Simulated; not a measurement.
# A breaking trace: 1-atom Cu bridge, between Cu (111) faces with pyramids, part 3 of 7

When does the contact break, and what does it conduct before?

DFT PBE, plane waves, PAW; relaxation of a junction, electrodes held but for their tips (the session's first sound run).

So far, conductance of the junction (G₀): step 3 (transmission, displacement 0 Å) 0.774.

### Step 5. Transmission between the leads, displacement 0.3 Å

This step: DFT PBE, plane waves, PAW; transmission of a junction between electrodes.

The transmission is computed for this geometry in the same way.

input.yaml reads:

```yaml
crystal:
  lattice:
    - [7.7003928471, 0.0, 0.0]
    - [3.8501964236, 6.6687358247, 0.0]
    - [0.0, 0.0, 23.4888595959]
  atoms:
    - { symbol: Cu, position: [0.722222222, 0.722222222, 0.0] }
    - { symbol: Cu, position: [0.722222222, 0.055555556, 0.0] }
    - { symbol: Cu, position: [0.722222222, 0.388888889, 0.0] }
    - { symbol: Cu, position: [0.055555556, 0.722222222, 0.0] }
    - { symbol: Cu, position: [0.055555556, 0.055555556, 0.0] }
    - { symbol: Cu, position: [0.055555555, 0.388888889, 0.0] }
    - { symbol: Cu, position: [0.388888889, 0.722222222, 0.0] }
    - { symbol: Cu, position: [0.388888889, 0.055555556, 0.0] }
    - { symbol: Cu, position: [0.388888889, 0.388888889, 0.0] }
    - { symbol: Cu, position: [0.833333333, 0.833333333, 0.089224488] }
    - { symbol: Cu, position: [0.833333333, 0.166666667, 0.089224488] }
    - { symbol: Cu, position: [0.833333333, 0.5, 0.089224488] }
    - { symbol: Cu, position: [0.166666667, 0.833333333, 0.089224488] }
    - { symbol: Cu, position: [0.166666667, 0.166666667, 0.089224488] }
    - { symbol: Cu, position: [0.166666667, 0.5, 0.089224488] }
    - { symbol: Cu, position: [0.5, 0.833333333, 0.089224488] }
    - { symbol: Cu, position: [0.5, 0.166666667, 0.089224488] }
    - { symbol: Cu, position: [0.5, 0.5, 0.089224488] }
    - { symbol: Cu, position: [0.944444444, 0.944444444, 0.178448976] }
    - { symbol: Cu, position: [0.944444444, 0.277777778, 0.178448976] }
    - { symbol: Cu, position: [0.944444444, 0.611111111, 0.178448976] }
    - { symbol: Cu, position: [0.277777778, 0.944444444, 0.178448976] }
    - { symbol: Cu, position: [0.277777778, 0.277777778, 0.178448976] }
    - { symbol: Cu, position: [0.277777778, 0.611111111, 0.178448976] }
    - { symbol: Cu, position: [0.611111112, 0.944444444, 0.178448976] }
    - { symbol: Cu, position: [0.611111111, 0.277777778, 0.178448976] }
    - { symbol: Cu, position: [0.611111111, 0.611111111, 0.178448976] }
    - { symbol: Cu, position: [0.3928870671, 0.3928469461, 0.2637028648] }
    - { symbol: Cu, position: [0.7143605516, 0.3928427469, 0.2636699768] }
    - { symbol: Cu, position: [0.3928963857, 0.7142924252, 0.2637063434] }
    - { symbol: Cu, position: [0.5003630029, 0.4999086641, 0.3505014408] }
    - { symbol: Cu, position: [0.5009280747, 0.4999742611, 0.4554128491] }
    - { symbol: Cu, position: [0.5002096708, 0.5000299809, 0.5602809213] }
    - { symbol: Cu, position: [0.6072067013, 0.607152802, 0.6470718456] }
    - { symbol: Cu, position: [0.2857300405, 0.6071603703, 0.6470765197] }
    - { symbol: Cu, position: [0.6072072675, 0.2856911528, 0.647071187] }
    - { symbol: Cu, position: [0.388888889, 0.388888889, 0.732326535] }
    - { symbol: Cu, position: [0.388888889, 0.722222222, 0.732326535] }
    - { symbol: Cu, position: [0.388888889, 0.055555556, 0.732326535] }
    - { symbol: Cu, position: [0.722222222, 0.388888889, 0.732326535] }
    - { symbol: Cu, position: [0.722222222, 0.722222222, 0.732326535] }
    - { symbol: Cu, position: [0.722222222, 0.055555556, 0.732326535] }
    - { symbol: Cu, position: [0.055555555, 0.388888889, 0.732326535] }
    - { symbol: Cu, position: [0.055555556, 0.722222222, 0.732326535] }
    - { symbol: Cu, position: [0.055555556, 0.055555556, 0.732326535] }
    - { symbol: Cu, position: [0.5, 0.5, 0.821551024] }
    - { symbol: Cu, position: [0.5, 0.833333333, 0.821551024] }
    - { symbol: Cu, position: [0.5, 0.166666667, 0.821551024] }
    - { symbol: Cu, position: [0.833333333, 0.5, 0.821551024] }
    - { symbol: Cu, position: [0.833333333, 0.833333333, 0.821551024] }
    - { symbol: Cu, position: [0.833333333, 0.166666667, 0.821551024] }
    - { symbol: Cu, position: [0.166666667, 0.5, 0.821551024] }
    - { symbol: Cu, position: [0.166666667, 0.833333333, 0.821551024] }
    - { symbol: Cu, position: [0.166666667, 0.166666667, 0.821551024] }
    - { symbol: Cu, position: [0.611111111, 0.611111111, 0.910775512] }
    - { symbol: Cu, position: [0.611111112, 0.944444444, 0.910775512] }
    - { symbol: Cu, position: [0.611111111, 0.277777778, 0.910775512] }
    - { symbol: Cu, position: [0.944444444, 0.611111111, 0.910775512] }
    - { symbol: Cu, position: [0.944444444, 0.944444444, 0.910775512] }
    - { symbol: Cu, position: [0.944444444, 0.277777778, 0.910775512] }
    - { symbol: Cu, position: [0.277777778, 0.611111111, 0.910775512] }
    - { symbol: Cu, position: [0.277777778, 0.944444444, 0.910775512] }
    - { symbol: Cu, position: [0.277777778, 0.277777778, 0.910775512] }
kpoints:
  mp_grid: { grid: [4, 4, 1] }
scf:
  occupations: { method: fermi_dirac, width: 0.1 }
hamiltonian:
  xc: pbe
output:
  transmission:
    leads: [[54, 0]]
    e_range: [-0.42, 0.42]
    de: 0.035
    kmesh: [4, 4]
  write_potential: true
  write_density: true
  volumetric_format: npy
```

Started as:

```console
dft run input.yaml --threads 16 --pin off --max-ram 61440MiB --backend cuda --events-out ev --progress --plain --runs-dir out --max-vram 78GiB
```

Numbers of over 12 decimals in the logs are rounded to 6 here.

Log:

```text
[...]
Crystal: 63 atoms, lattice volume = 1206.197 Å³
Basis set: ecut = 420 eV, 23545 PW (Γ)
Bands: 719, of which v1, the nominal top of the filled ones, is band 599 counted from 1 (598 counted from 0)
Symmetry: 1 space group operations
[...]
k-points: 10 of 16 (time reversal used)
[...]
SCF iter   1: F=—  HF=-417371.087228 eV  |F-HF|=—  |Δ(HF+E_count)|=         —  Δρ=3.26e-3  dr2=4.93e-1  ethr=1.77e-3  ⟨swp⟩=6.0  Hψ=27263  notcnv=0  defer=463
[...]
SCF iter   6: F=—  HF=-417371.093784 eV  |F-HF|=—  |Δ(HF+E_count)|=   1.12e-2  Δρ=6.24e-4  dr2=7.13e-3  ethr=1.19e-6  ⟨swp⟩=2.0  Hψ=6577  notcnv=0  defer=803
[...]
SCF iter  10: F=—  HF=-417371.085607 eV  |F-HF|=—  |Δ(HF+E_count)|=   1.38e-2  Δρ=2.82e-5  dr2=1.22e-5  ethr=3.65e-9  ⟨swp⟩=3.0  Hψ=11883  notcnv=0  defer=803
[...]
SCF iter  12: F=-417371.085607 eV  HF=-417371.085607 eV  |F-HF|=2.31e-8  |Δ(HF+E_count)|=   7.22e-8  Δρ=2.12e-6  dr2=4.30e-8  ethr=8.35e-12  ⟨swp⟩=11.1  Hψ=40336  notcnv=0
SCF 1 converged in 12 iterations: F = -417371.085607 eV  dr2 = 4.30e-8
[...]
transmission: 30 of 300 steps passed
transmission: 60 of 300 steps passed
[...]
transmission: 300 of 300 steps passed
[...]
SCF converged after 12 iterations
[...]
--- Transmission ---
  basis      : 451 plane waves across, 30 finite elements along
  points     : 10, standing for a mesh of 4 x 4
  on the GPU : 10 of these points
[...]
filled         : 17.0 meV over the level at which it is neutral
    channels       : 7.312500e0 a spin
[...]
junction   : crystal 0 to crystal 0, -0.35 to 21.04 Å
    transmission   : 7.722400e-1 a spin
[...]
resistance     : 7.6448e-3 Ω µm² beyond half of each lead's own
```

The job ended after 1.7 min (1 × NVIDIA GB200 with 16 threads of Arm Neoverse V2, shared host; peak memory 4.9 GiB; 11 min of CPU time).

This step gave:

```yaml
energy_at_zero_smearing: -417370.6827 eV
transmission_at_the_energy_nearest_the_fermi_level_one_spin: 0.7722
step_of_the_lead_s_hamiltonian: 33.2 meV
conductance_of_the_junction: 0.7750 G₀
conductance_of_the_bulk_lead_a_3x3_cell_mean_over_the_mesh: 7.305 G₀
```

Table of transmission, one spin by energy, zero at the Fermi level:

```csv
energy (eV),"transmission, one spin"
-0.420,0.953
-0.385,0.945
-0.350,0.938
-0.315,0.934
-0.245,0.928
-0.210,0.930
-0.175,0.921
-0.140,0.881
-0.105,0.681
-0.070,0.698
-0.035,0.731
0.000,0.772
0.035,0.814
0.070,0.857
0.105,0.906
0.140,0.937
0.175,0.964
0.210,0.981
0.245,0.987
0.315,0.975
0.350,0.965
0.385,0.950
0.420,0.934
```

The conductance is 0.775 G₀. The conductance is 1.0 times that of the last run that gave one. The lead's Hamiltonian steps by 33.2 meV, which the program calls too much for a lead. The largest term of the program's error estimate is 44 %, from the k-mesh.

### Step 6. Relaxation of the scattering region, displacement 0.6 Å

This step: DFT PBE, plane waves, PAW; relaxation of a junction, electrodes held but for their tips.

The electrodes are moved to a displacement of 0.6 Å, starting from the last relaxed geometry, with the added length put in thirds behind each tip atom and into one gap between the tips; the free atoms then relax.

The cell differs from the one that the last finished run ended in (c 23.489 → 23.789 Å).

input.yaml reads:

```yaml
crystal:
  lattice:
    - [7.7003928471, 0.0, 0.0]
    - [3.8501964236, 6.6687358247, 0.0]
    - [0.0, 0.0, 23.7888595959]
  atoms:
    - { symbol: Cu, position: [0.722222222, 0.722222222, 0.0] }
    - { symbol: Cu, position: [0.722222222, 0.055555556, 0.0] }
    - { symbol: Cu, position: [0.722222222, 0.388888889, 0.0] }
    - { symbol: Cu, position: [0.055555556, 0.722222222, 0.0] }
    - { symbol: Cu, position: [0.055555556, 0.055555556, 0.0] }
    - { symbol: Cu, position: [0.055555555, 0.388888889, 0.0] }
    - { symbol: Cu, position: [0.388888889, 0.722222222, 0.0] }
    - { symbol: Cu, position: [0.388888889, 0.055555556, 0.0] }
    - { symbol: Cu, position: [0.388888889, 0.388888889, 0.0] }
    - { symbol: Cu, position: [0.833333333, 0.833333333, 0.088099283] }
    - { symbol: Cu, position: [0.833333333, 0.166666667, 0.088099283] }
    - { symbol: Cu, position: [0.833333333, 0.5, 0.088099283] }
    - { symbol: Cu, position: [0.166666667, 0.833333333, 0.088099283] }
    - { symbol: Cu, position: [0.166666667, 0.166666667, 0.088099283] }
    - { symbol: Cu, position: [0.166666667, 0.5, 0.088099283] }
    - { symbol: Cu, position: [0.5, 0.833333333, 0.088099283] }
    - { symbol: Cu, position: [0.5, 0.166666667, 0.088099283] }
    - { symbol: Cu, position: [0.5, 0.5, 0.088099283] }
    - { symbol: Cu, position: [0.944444444, 0.944444444, 0.176198566] }
    - { symbol: Cu, position: [0.944444444, 0.277777778, 0.176198566] }
    - { symbol: Cu, position: [0.944444444, 0.611111111, 0.176198566] }
    - { symbol: Cu, position: [0.277777778, 0.944444444, 0.176198566] }
    - { symbol: Cu, position: [0.277777778, 0.277777778, 0.176198566] }
    - { symbol: Cu, position: [0.277777778, 0.611111111, 0.176198566] }
    - { symbol: Cu, position: [0.611111112, 0.944444444, 0.176198566] }
    - { symbol: Cu, position: [0.611111111, 0.277777778, 0.176198566] }
    - { symbol: Cu, position: [0.611111111, 0.611111111, 0.176198566] }
    - { symbol: Cu, position: [0.392887067, 0.392846946, 0.260377322] }
    - { symbol: Cu, position: [0.714360552, 0.392842747, 0.260344849] }
    - { symbol: Cu, position: [0.392896386, 0.714292425, 0.260380757] }
    - { symbol: Cu, position: [0.500363003, 0.499908664, 0.350284935] }
    - { symbol: Cu, position: [0.500928075, 0.499974261, 0.453873311] }
    - { symbol: Cu, position: [0.500209671, 0.500029981, 0.561622546] }
    - { symbol: Cu, position: [0.607206701, 0.607152802, 0.651522603] }
    - { symbol: Cu, position: [0.28573004, 0.60716037, 0.651527218] }
    - { symbol: Cu, position: [0.607207268, 0.285691153, 0.651521953] }
    - { symbol: Cu, position: [0.388888889, 0.388888889, 0.73570215] }
    - { symbol: Cu, position: [0.388888889, 0.722222222, 0.73570215] }
    - { symbol: Cu, position: [0.388888889, 0.055555556, 0.73570215] }
    - { symbol: Cu, position: [0.722222222, 0.388888889, 0.73570215] }
    - { symbol: Cu, position: [0.722222222, 0.722222222, 0.73570215] }
    - { symbol: Cu, position: [0.722222222, 0.055555556, 0.73570215] }
    - { symbol: Cu, position: [0.055555555, 0.388888889, 0.73570215] }
    - { symbol: Cu, position: [0.055555556, 0.722222222, 0.73570215] }
    - { symbol: Cu, position: [0.055555556, 0.055555556, 0.73570215] }
    - { symbol: Cu, position: [0.5, 0.5, 0.823801434] }
    - { symbol: Cu, position: [0.5, 0.833333333, 0.823801434] }
    - { symbol: Cu, position: [0.5, 0.166666667, 0.823801434] }
    - { symbol: Cu, position: [0.833333333, 0.5, 0.823801434] }
    - { symbol: Cu, position: [0.833333333, 0.833333333, 0.823801434] }
    - { symbol: Cu, position: [0.833333333, 0.166666667, 0.823801434] }
    - { symbol: Cu, position: [0.166666667, 0.5, 0.823801434] }
    - { symbol: Cu, position: [0.166666667, 0.833333333, 0.823801434] }
    - { symbol: Cu, position: [0.166666667, 0.166666667, 0.823801434] }
    - { symbol: Cu, position: [0.611111111, 0.611111111, 0.911900717] }
    - { symbol: Cu, position: [0.611111112, 0.944444444, 0.911900717] }
    - { symbol: Cu, position: [0.611111111, 0.277777778, 0.911900717] }
    - { symbol: Cu, position: [0.944444444, 0.611111111, 0.911900717] }
    - { symbol: Cu, position: [0.944444444, 0.944444444, 0.911900717] }
    - { symbol: Cu, position: [0.944444444, 0.277777778, 0.911900717] }
    - { symbol: Cu, position: [0.277777778, 0.611111111, 0.911900717] }
    - { symbol: Cu, position: [0.277777778, 0.944444444, 0.911900717] }
    - { symbol: Cu, position: [0.277777778, 0.277777778, 0.911900717] }
kpoints:
  mp_grid: { grid: [2, 2, 1] }
scf:
  occupations: { method: fermi_dirac, width: 0.1 }
hamiltonian:
  xc: pbe
relax:
  constraints:
    - { sites: [0, 1, 2, 3, 4, 5, 6, 7, 8, 9, 10, 11, 12, 13, 14, 15, 16, 17, 18, 19, 20, 21, 22, 23, 24, 25, 26, 36, 37, 38, 39, 40, 41, 42, 43, 44, 45, 46, 47, 48, 49, 50, 51, 52, 53, 54, 55, 56, 57, 58, 59, 60, 61, 62] }
  f_tol: 0.05
  max_steps: 45
```

Log:

```text
[...]
Crystal: 63 atoms, lattice volume = 1221.603 Å³
Basis set: ecut = 420 eV, 23773 PW (Γ), exchange–correlation on 108×108×320 points (8 copies of the dense FFT grid, shifted against one another)
Bands: 719, of which v1, the nominal top of the filled ones, is band 599 counted from 1 (598 counted from 0)
Symmetry: 1 space group operations
[...]
k-points: 4
[...]
- { symbol: Cu, position: [0.722222, 0.388888889, 0.0] }
    - { symbol: Cu, position: [0.055556, 0.722222222, 0.0] }
    - { symbol: Cu, position: [0.055556, 0.055555556, 0.0] }
    - { symbol: Cu, position: [0.055556, 0.388888889, 0.0] }
    - { symbol: Cu, position: [0.388889, 0.722222222, 0.0] }
    - { symbol: Cu, position: [0.388889, 0.055555556, 0.0] }
[...]
- { symbol: Cu, position: [0.944444, 0.277777778, 0.911901] }
    - { symbol: Cu, position: [0.277778, 0.611111111, 0.911901] }
    - { symbol: Cu, position: [0.277778, 0.944444444, 0.911901] }
    - { symbol: Cu, position: [0.277778, 0.277777778, 0.911901] }
[key lines of the parts left out:]
SCF converged after 4 iterations
```

Wall time 5.1 s (1 × NVIDIA GB200 with 16 threads); peak memory 1.5 GiB.

The steps of the relaxation:

```csv
step,energy less that of the first step (eV),largest force component (eV/Å)
1,0.0000,0.3674
2,-0.0132,0.2451
3,-0.0234,0.0066
4,-0.0234,0.0065
```

The atoms that moved most (Å):

```csv
atom,dx,dy,dz,length
Cu32,-0.006,0.000,0.046,0.046
Cu31,-0.002,0.001,-0.043,0.043
Cu33,-0.001,0.000,0.042,0.042
Cu29,-0.005,0.003,0.014,0.016
Cu34,-0.006,-0.003,-0.014,0.015
Cu35,0.005,-0.003,-0.014,0.015
Cu36,0.000,0.006,-0.014,0.015
Cu28,0.005,0.003,0.014,0.015
```

The largest force component on a free atom ends at 0.006 eV/Å, under the limit of 0.05. The apex atoms end 5.11 Å apart, and their nearest bridge atoms lie at 2.55 Å (Cu–Cu) and 2.56 Å (Cu–Cu).

### Step 7. Transmission between the leads, displacement 0.6 Å

This step: DFT PBE, plane waves, PAW; transmission of a junction between electrodes.

The transmission is computed for this geometry in the same way.

Edit input.yaml of step 6 so:

```diff
@@ -33,11 +33,11 @@
     - { symbol: Cu, position: [0.611111111, 0.611111111, 0.176198566] }
-    - { symbol: Cu, position: [0.392887067, 0.392846946, 0.260377322] }
-    - { symbol: Cu, position: [0.714360552, 0.392842747, 0.260344849] }
-    - { symbol: Cu, position: [0.392896386, 0.714292425, 0.260380757] }
-    - { symbol: Cu, position: [0.500363003, 0.499908664, 0.350284935] }
-    - { symbol: Cu, position: [0.500928075, 0.499974261, 0.453873311] }
-    - { symbol: Cu, position: [0.500209671, 0.500029981, 0.561622546] }
-    - { symbol: Cu, position: [0.607206701, 0.607152802, 0.651522603] }
-    - { symbol: Cu, position: [0.28573004, 0.60716037, 0.651527218] }
-    - { symbol: Cu, position: [0.607207268, 0.285691153, 0.651521953] }
+    - { symbol: Cu, position: [0.3933303952, 0.3932993814, 0.2609491526] }
+    - { symbol: Cu, position: [0.7134214095, 0.3932953485, 0.2609486464] }
+    - { symbol: Cu, position: [0.3933273372, 0.7133882208, 0.260949166] }
+    - { symbol: Cu, position: [0.5000485154, 0.5000059379, 0.3484916776] }
+    - { symbol: Cu, position: [0.5001868572, 0.499998415, 0.4557997342] }
+    - { symbol: Cu, position: [0.5000630294, 0.4999912344, 0.5633729682] }
+    - { symbol: Cu, position: [0.606701997, 0.6066863628, 0.6509402938] }
+    - { symbol: Cu, position: [0.2866519409, 0.6066830448, 0.6509401403] }
+    - { symbol: Cu, position: [0.6067016313, 0.2866306254, 0.6509404751] }
     - { symbol: Cu, position: [0.388888889, 0.388888889, 0.73570215] }
@@ -70,3 +70,3 @@
 kpoints:
-  mp_grid: { grid: [2, 2, 1] }
+  mp_grid: { grid: [4, 4, 1] }
 scf:
@@ -75,6 +75,10 @@
   xc: pbe
-relax:
-  constraints:
-    - { sites: [0, 1, 2, 3, 4, 5, 6, 7, 8, 9, 10, 11, 12, 13, 14, 15, 16, 17, 18, 19, 20, 21, 22, 23, 24, 25, 26, 36, 37, 38, 39, 40, 41, 42, 43, 44, 45, 46, 47, 48, 49, 50, 51, 52, 53, 54, 55, 56, 57, 58, 59, 60, 61, 62] }
-  f_tol: 0.05
-  max_steps: 45
+output:
+  transmission:
+    leads: [[54, 0]]
+    e_range: [-0.42, 0.42]
+    de: 0.035
+    kmesh: [4, 4]
+  write_potential: true
+  write_density: true
+  volumetric_format: npy
```

Log:

```text
[...]
Crystal: 63 atoms, lattice volume = 1221.603 Å³
Basis set: ecut = 420 eV, 23773 PW (Γ)
Bands: 719, of which v1, the nominal top of the filled ones, is band 599 counted from 1 (598 counted from 0)
Symmetry: 1 space group operations
[...]
k-points: 10 of 16 (time reversal used)
[...]
transmission: 300 of 300 steps passed
[...]
SCF converged after 17 iterations
[...]
--- Transmission ---
  basis      : 451 plane waves across, 30 finite elements along
  points     : 10, standing for a mesh of 4 x 4
  on the GPU : 10 of these points
[...]
filled         : 17.4 meV over the level at which it is neutral
    channels       : 7.312500e0 a spin
[...]
junction   : crystal 0 to crystal 0, -0.35 to 21.34 Å
    transmission   : 7.730930e-1 a spin
[...]
resistance     : 7.6343e-3 Ω µm² beyond half of each lead's own
```

Wall time 79 s (1 × NVIDIA GB200 with 16 threads); peak memory 5 GiB; 9.6 min of CPU time.

The conductance is 0.776 G₀. The conductance is 1.0 times that of the last run that gave one. The lead's Hamiltonian steps by 33.1 meV, which the program calls too much for a lead. The largest term of the program's error estimate is 68 %, from the steps of its leads' Hamiltonians or their offsets.

(Part 3 of 7 ends here.)

[Logs are printed without paths, hosts, clocks, repeated set-up lines and the standing remarks that a program may print on its own settings, such as how far it seeks lower states.]

[Hosts, paths, dates, database ids (printed as entryN), source tags and the programs' standing remarks are cut or masked in the printed files.]
